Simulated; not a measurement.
# SiC/NbC: a contact from a semiconductor to a metal, part 5 of 5

Is SiC/NbC a contact for electrons or for holes? The semiconductor is SiC zinc blende(111), undoped, with its far face capped by hydrogen, and the metal is NbC rock salt(111), in direct contact. After relaxation the nearest pair at the metal is Nb–Si at 3.01 Å, at a slant. The common net has a side of 3.097 Å, which strains the semiconductor by +0.0 % and the metal by -2.7 %, against typed lattice constants near PBE's. The first steps treat the bulk crystals alone.

PBE DFT, plane waves, PAW files (the session's first sound run).

So far. Step 7 (The contact's transmission, atomic planes in the …): The semiconductor's channels close between -0.85 and +0.55 eV. In the worse lead the potential repeats within 19 meV, which the program lets pass.

## (9) A check of the settings

This step: PBE DFT, plane waves, PAW files; ballistic transmission by layer matching between semi-infinite leads; changed: magnetization = {"spin_polarized": true}, basis.ecutwfc = "51.4 Ry", accuracy = "low".

System of this step: SiC/NbC. The cell holds 46 atoms: 22 C, 13 Si, 10 Nb and 1 H. Its edges and angles: a = 3.097 Å, b = 3.097 Å, c = 86.181 Å, α = 90.0°, β = 90.0°, γ = 120.0°. Regions: left electrode, 20 atoms (10 C and 10 Si); barrier, 6 atoms (3 C and 3 Si); right electrode, 19 atoms (10 Nb and 9 C). Vacuum lies along c.

This run repeats an earlier one, its twin (the mis run, 6 atomic planes between the electrodes), with three settings changed (magnetization.spin_polarized, basis.ecutwfc, accuracy; files written aside). It is meant to test whether spin polarisation matters, whether the cutoff is converged and how the run responds. Where the input is shown as a difference, that is against the step before, not the twin.

The input, input.yaml:

```yaml
crystal:
  lattice:
    - [3.097, 0.0, 0.0]
    - [-1.5485, 2.6820806755, 0.0]
    - [0.0, 0.0, 86.1810622086]
  atoms:
    - { symbol: C, position: [0.66666667, 0.33333333, 0.1752125074] }
    - { symbol: Si, position: [0.0, 0.0, 0.1825471737] }
    - { symbol: C, position: [0.0, 0.0, 0.2045539006] }
    - { symbol: Si, position: [0.33333333, 0.66666667, 0.2118885669] }
    - { symbol: C, position: [0.33333333, 0.66666667, 0.2338952938] }
    - { symbol: Si, position: [0.66666667, 0.33333333, 0.2412299601] }
    - { symbol: C, position: [0.66666667, 0.33333333, 0.2632366869] }
    - { symbol: Si, position: [0.0, 0.0, 0.2705713533] }
    - { symbol: C, position: [0.0, 0.0, 0.2925780801] }
    - { symbol: Si, position: [0.33333333, 0.66666667, 0.2999127464] }
    - { symbol: C, position: [0.33333333, 0.66666667, 0.3219194733] }
    - { symbol: Si, position: [0.66666667, 0.33333333, 0.3292541396] }
    - { symbol: C, position: [0.66666667, 0.33333333, 0.3512608665] }
    - { symbol: Si, position: [0.0, 0.0, 0.3585955328] }
    - { symbol: C, position: [0.0, 0.0, 0.3806022597] }
    - { symbol: Si, position: [0.33333333, 0.66666667, 0.387936926] }
    - { symbol: C, position: [0.33333333, 0.66666667, 0.4099436528] }
    - { symbol: Si, position: [0.66666667, 0.33333333, 0.4172783192] }
    - { symbol: C, position: [0.66666667, 0.33333333, 0.4392811695] }
    - { symbol: Si, position: [0.0, 0.0, 0.4466161939] }
    - { symbol: C, position: [0.0, 0.0, 0.4686226237] }
    - { symbol: Si, position: [0.33333333, 0.66666667, 0.4759584479] }
    - { symbol: C, position: [0.33333333, 0.66666667, 0.4979750347] }
    - { symbol: Si, position: [0.66666667, 0.33333333, 0.5052979352] }
    - { symbol: C, position: [0.66666667, 0.33333333, 0.5273402772] }
    - { symbol: Si, position: [0.0, 0.0, 0.5354074502] }
    - { symbol: Nb, position: [0.33333333, 0.66666667, 0.5634496123] }
    - { symbol: C, position: [0.66666667, 0.33333333, 0.5775118273] }
    - { symbol: Nb, position: [0.0, 0.0, 0.593062421] }
    - { symbol: C, position: [0.33333333, 0.66666667, 0.608342977] }
    - { symbol: Nb, position: [0.66666667, 0.33333333, 0.6236235331] }
    - { symbol: C, position: [0.0, 0.0, 0.6389040891] }
    - { symbol: Nb, position: [0.33333333, 0.66666667, 0.6541846452] }
    - { symbol: C, position: [0.66666667, 0.33333333, 0.6694652012] }
    - { symbol: Nb, position: [0.0, 0.0, 0.6847457572] }
    - { symbol: C, position: [0.33333333, 0.66666667, 0.7000263133] }
    - { symbol: Nb, position: [0.66666667, 0.33333333, 0.7153068693] }
    - { symbol: C, position: [0.0, 0.0, 0.7305874254] }
    - { symbol: Nb, position: [0.33333333, 0.66666667, 0.7458679814] }
    - { symbol: C, position: [0.66666667, 0.33333333, 0.7611485374] }
    - { symbol: Nb, position: [0.0, 0.0, 0.7764290935] }
    - { symbol: C, position: [0.33333333, 0.66666667, 0.7917096495] }
    - { symbol: Nb, position: [0.66666667, 0.33333333, 0.8069902056] }
    - { symbol: C, position: [0.0, 0.0, 0.8222707616] }
    - { symbol: Nb, position: [0.33333333, 0.66666667, 0.8375513176] }
    - { symbol: H, position: [0.66666667, 0.33333333, 0.1624486824] }
kpoints:
  mp_grid: { grid: [12, 12, 1] }
scf:
  occupations: { method: fermi_dirac, width: 0.1 }
  max_iter: 150
hamiltonian:
  xc: pbe
efield:
  axis: 3
  dipole_correction: true
output:
  transmission:
    kmesh: [18, 18]
    e_range: [-2.5, 2.5]
    de: 0.05
    leads: [[8, 10], [35, 37]]
  dos: { projected: true, e_range: [-6, 5], de: 0.05 }
  write_potential: true
  write_density: true
  volumetric_format: npy
magnetization:
  spin_polarized: true
basis:
  ecutwfc: "51.4 Ry"
accuracy: low
```

Run with:

```
$ dft run input.yaml --threads 4 --pin off --max-ram 12288MiB --backend cpu --events-out ev --progress --plain --runs-dir out
```

Numbers of over 12 decimals in the logs are rounded to 6 here.

The log of the run:

```text
band count auto-derived: 197 (N_el = 271.0; filled up to band 136; 182 by the electrons, moments and atoms)
[...]
Crystal: 46 atoms, lattice volume = 715.855 Å³
Basis set: ecut = 699.332627 eV, 30323 PW (Γ)
Bands: 197, of which v1, the nominal top of the filled ones, is band 136 counted from 1 (135 counted from 0)
Symmetry: 6 space group operations
[...]
k-points: 19 of 144 (time reversal used)
[...]
SCF iter   1: F=—  HF=-59397.907994 eV  |F-HF|=—  |Δ(HF+E_count)|=         —  Δρ=7.38e-2 (↑7.38e-2 ↓7.38e-2)  dr2=4.16e2  dr2_m=0.00e0  M=0.000 μB ∫|m|=0.000 μB  β_m=0.30  ethr=3.10e-3  p=0.000 e·Å  D=5.25e-8 V/Å  ΔV_dip=-0.00 eV  dr2_dipole=7.32e1  V_vac-E_F(+/−)=6.90/6.90 eV  ⟨swp⟩=7.6  Hψ=18955  notcnv=0  defer=312
[...]
spin=Collinear: LDOS preconditioning applied to the charge; magnetization (m = ρ↑ − ρ↓) channel mixes plain (no charge-response kernel on spin).
SCF iter   2: F=—  HF=-59349.358686 eV  |F-HF|=—  |Δ(HF+E_count)|=    4.85e1  Δρ=3.41e-2 (↑3.41e-2 ↓3.41e-2)  dr2=7.10e1  dr2_m=0.00e0  M=0.000 μB ∫|m|=0.000 μB  β_m=0.41  ethr=3.10e-3  p=-0.010 e·Å  D=-2.52e-3 V/Å  ΔV_dip=0.22 eV  dr2_dipole=6.59e0  V_vac-E_F(+/−)=5.02/4.80 eV  ⟨swp⟩=3.6  Hψ=8894  notcnv=0  defer=649
density mixer auto → msr1: a metal under ldos (density of states about μ 0.57 of a free-electron gas's, 62 screened modes)
SCF iter   3: F=—  HF=-59338.711151 eV  |F-HF|=—  |Δ(HF+E_count)|=    1.06e1  Δρ=1.06e-2 (↑1.06e-2 ↓1.06e-2)  dr2=1.73e1  dr2_m=0.00e0  M=0.000 μB ∫|m|=0.000 μB  β_m=0.54  ethr=3.10e-3  p=-0.008 e·Å  D=-2.03e-3 V/Å  ΔV_dip=0.17 eV  dr2_dipole=5.21e0  V_vac-E_F(+/−)=3.93/3.75 eV  ⟨swp⟩=3.9  Hψ=7361  notcnv=0  defer=663
[...]
SCF iter  28: F=-59338.451411 eV  HF=-59338.451411 eV  |F-HF|=4.53e-8  |Δ(HF+E_count)|=   1.08e-8  Δρ=4.61e-7 (↑4.61e-7 ↓4.61e-7)  dr2=4.71e-8  dr2_m=0.00e0  M=0.000 μB ∫|m|=0.000 μB  ethr=3.69e-11  p=-0.055 e·Å  D=-1.40e-2 V/Å  ΔV_dip=1.21 eV  dr2_dipole=1.88e-9  V_vac-E_F(+/−)=4.63/3.42 eV  ⟨swp⟩=25.9  Hψ=26150  notcnv=0
SCF 1 converged in 28 iterations: F = -59338.451411 eV  dr2 = 4.71e-8
[...]
transmission: 400 of 3996 steps passed
transmission: 802 of 3996 steps passed
[...]
transmission: 3996 of 3996 steps passed
WARN: The input density's exchange-correlation potential varies sharply where the density is thin. Do not read a vacuum level from v_tot or v_xc, or from such a field of the output density. On a cell that repeats whose density bears no net charge and no dipole along the vacuum's axis use v_es (v_loc + v_h of the components); under efield.dipole_correction with no amplitude use v_es + v_field, which holds any external [...]
SCF converged after 28 iterations
the last check of whether an eigenvalue changes by more than its tolerance under the output density was not made (no_room)
Magnetization: 0.0000 μB (135.5000 up, 135.5000 down)
Absolute magnetization: 0.0000 μB (∫|ρ↑−ρ↓|)
[...]
Per-site moments (μB) at R_I (Å): [(0.0, 0.453750), (0.0, 0.782305), (0.0, 0.782305), (0.0, 0.782305), (0.0, 0.782305), (0.0, 0.782305), (0.0, 0.782305), (0.0, 0.782305), (0.0, 0.782305), (0.0, 0.782305), (0.0, 0.782305), (0.0, 0.782305), (0.0, 0.782305), (0.0, 0.782305), (0.0, 0.782305), (0.0, 0.782305), (0.0, 0.782305), (0.0, 0.782194), (0.0, 0.782194), (0.0, 0.782309), (0.0, 0.782318), (0.0, 0.782318), (0.0, 0.782 [...]
Free energy (F): -59338.451411 eV
[...]
Internal energy: -59338.149628 eV  (E = F + TS)
E sigma→0 (E₀):  -59338.300520 eV
Entropy (-TS):   -0.301783 eV (-6.561 meV/atom)
Fermi energy:    8.352929 eV
Dipole field:    D = -0.013957 V/Å  (p = -0.055216 e·Å, saw-weighted, corrected)
Work function:   Φ+ = 4.6279 eV   Φ− = 3.4250 eV
[...]
--- Band table (eV; the first three rows and the last of 38) ---
  k-point 0 ↑: bands = [... 132 lower, 7.8396, 7.8396, 7.9003, 7.9281, 7.9281, 8.1549, 8.2695, 8.2695, ... 57 higher]
  k-point 1 ↑: bands = [... 132 lower, 7.5741, 7.7189, 7.7375, 7.8751, 8.1027, 8.1074, 8.3921, 8.5406, ... 57 higher]
  k-point 2 ↑: bands = [... 132 lower, 7.3862, 7.6375, 7.9214, 7.9357, 8.1091, 8.2262, 8.4041, 8.6003, ... 57 higher]
  k-point 18 ↓: bands = [... 132 lower, 9.2250, 9.2616, 9.2968, 9.3213, 9.3874, 9.4494, 9.5369, 9.5961, ... 57 higher]
--- Transmission ---
  basis      : 121 plane waves across, 54 finite elements along
  points     : 37, standing for a mesh of 18 x 18
[...]
channels       : 0.000000e0 up, 0.000000e0 down
[...]
slowest decay  : 0.1917 /Å at (0.5000, 0.0000)
[...]
channels       : 1.092593e0 up, 1.092593e0 down
[...]
slowest decay  : 0.1312 /Å at (0.3333, 0.2778)
  junction   : crystal 0 to crystal 1, 31.54 to 59.14 Å
    transmission   : 0.000000e0 up, 0.000000e0 down
[...]
```

It took 30 min on 4 threads of Arm Neoverse V1, shared host; peak memory 10 GiB.

This number moved little. The mean transmission between -2.50 and +2.50 eV is 0.0376 against 0.0376 in the twin: no change within 1 %, at 4.7 times the CPU time.

The two runs compared:

| quantity | this run | sound run | difference |
| --- | --- | --- | --- |
| free energy (eV) | -59338.45 | -59338.37 | -0.0805 |
| Fermi energy (eV) | 8.3529 | 8.3530 | -1.1e-4 |
| potential step in the lower lead (meV) | 0.8 | 1.2 | -0.400 |
| work function, upper face (eV) | 4.6279 | 4.6342 | -0.00624 |
| work function, lower face (eV) | 3.4250 | 3.4222 | 0.00281 |
| dipole along the normal (e·Å) | -0.055216 | -0.055631 | 4.1e-4 |
| dipole's counter field (V/Å) | -0.013957 | -0.014062 | 1.0e-4 |

The two runs differ clearly in the potential step in the lower lead: 0.8 meV against 1.2 meV.

## (10) What came out

| Quantity | Value |
| --- | --- |
| valence edge of the semiconductor lead against the Fermi level, 6 planes | -0.80 eV |
| conduction edge of the semiconductor lead against the Fermi level, 6 planes | +0.60 eV |
| valence edge of the semiconductor lead against the Fermi level, 10 planes | -0.85 eV |
| conduction edge of the semiconductor lead against the Fermi level, 10 planes | +0.60 eV |
| valence edge of the semiconductor lead against the Fermi level, 14 planes | -0.85 eV |
| conduction edge of the semiconductor lead against the Fermi level, 14 planes | +0.55 eV |

What this shows: The metal's Fermi level lies in the gap of the semiconductor, 0.60 eV under the first conduction channel and 0.80 eV over the last valence one, as read in the lead, away from the contact; bands can bend on the way there. The edges are read from the typed mesh and energy grid, to 0.05 eV at best. Adding 8 atomic planes to the layer under the metal moves the conduction edge by -0.05 eV, about one grid step or less. The semiconductor is undoped and only a few nanometres thick, with its far face capped by hydrogen. A semilocal functional narrows gaps, and the two barriers add up to the gap, so their sum is too small. No spin-orbit coupling, phonons, disorder or image charges enter; the interfaces are ordered, one cell wide and lattice-matched by strain. Semilocal gaps are too small, which can bring a band edge of the barrier nearer to the Fermi level than it is.

[Logs are printed without paths, hosts, clocks, repeated set-up lines and the standing remarks that a program may print on its own settings, such as how far it seeks lower states.]

[Hosts, paths, dates, database ids (printed as entryN), source tags and the programs' standing remarks are cut or masked in the printed files.]
